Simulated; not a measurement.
# Calculated records

**TiSn (model cell, started as NiAs type): from the cell to its phonons**

The structure is hexagonal, space group P6_3/mmc (No. 194). Conventional cell: a = 3.826 Å, b = 3.826 Å, c = 6.767 Å, α = 90.00°, β = 90.00°, γ = 120.00°. Ti has 6 Sn at 2.78 Å nearest. Nearest to Sn lie 6 Ti at 2.78 Å. Farther neighbours are not listed.

| Property | Result |
| --- | --- |
| method | DFT PBEsol, scalar-relativistic, plane waves, PAW |
| program | unnamed code |
| settings of one run | cutoff 420 eV, 12×12×6 k-mesh, 2×2×1 q-mesh, Methfessel-Paxton occupations, smearing width 0.15 eV |
| cost | 1 run, 5.9 min in all on 4 threads of AMD EPYC 7R43, shared host (the runs of this entry) |
| notes | The structure was built from a prototype and need not be the compound’s stable phase. The q mesh is too sparse to interpolate, so only the solved wavevectors are given. With no gap, or one that is small against the smearing, the frequencies hang on the k mesh and the smearing, most of all near Kohn anomalies. Spin-orbit coupling is left out, which can matter for the heavy elements here. The starting cell was built on a prototype and not taken from a measurement, so the phase need not exist. These are harmonic frequencies at zero temperature: anharmonic shifts, linewidths and thermal expansion are left out. |
| space group (within 0.01 Å) | P6_3/mmc |
| volume per atom | 21.4 Å³ |
| electronic character | no gap on this mesh |
| highest optical mode at the zone centre (no LO-TO term) | 272 cm⁻¹ |
| lowest optical zone-centre mode | 119 cm⁻¹ |
| lowest mode on the q mesh (acoustic modes at Γ apart) | 49.7 cm⁻¹ |
| imaginary modes on the 2×2×1 q mesh | none |

The structure is a minimum as far as tested: no mode is imaginary at the 2 irreducible wavevectors of the 2×2×1 mesh, and the softest away from the acoustic zeros lies at 50 cm⁻¹. The optical modes at Γ span 119 to 272 cm⁻¹.

[Hosts, paths, dates, database ids (printed as entryN), source tags and the programs' standing remarks are cut or masked in the printed files.]
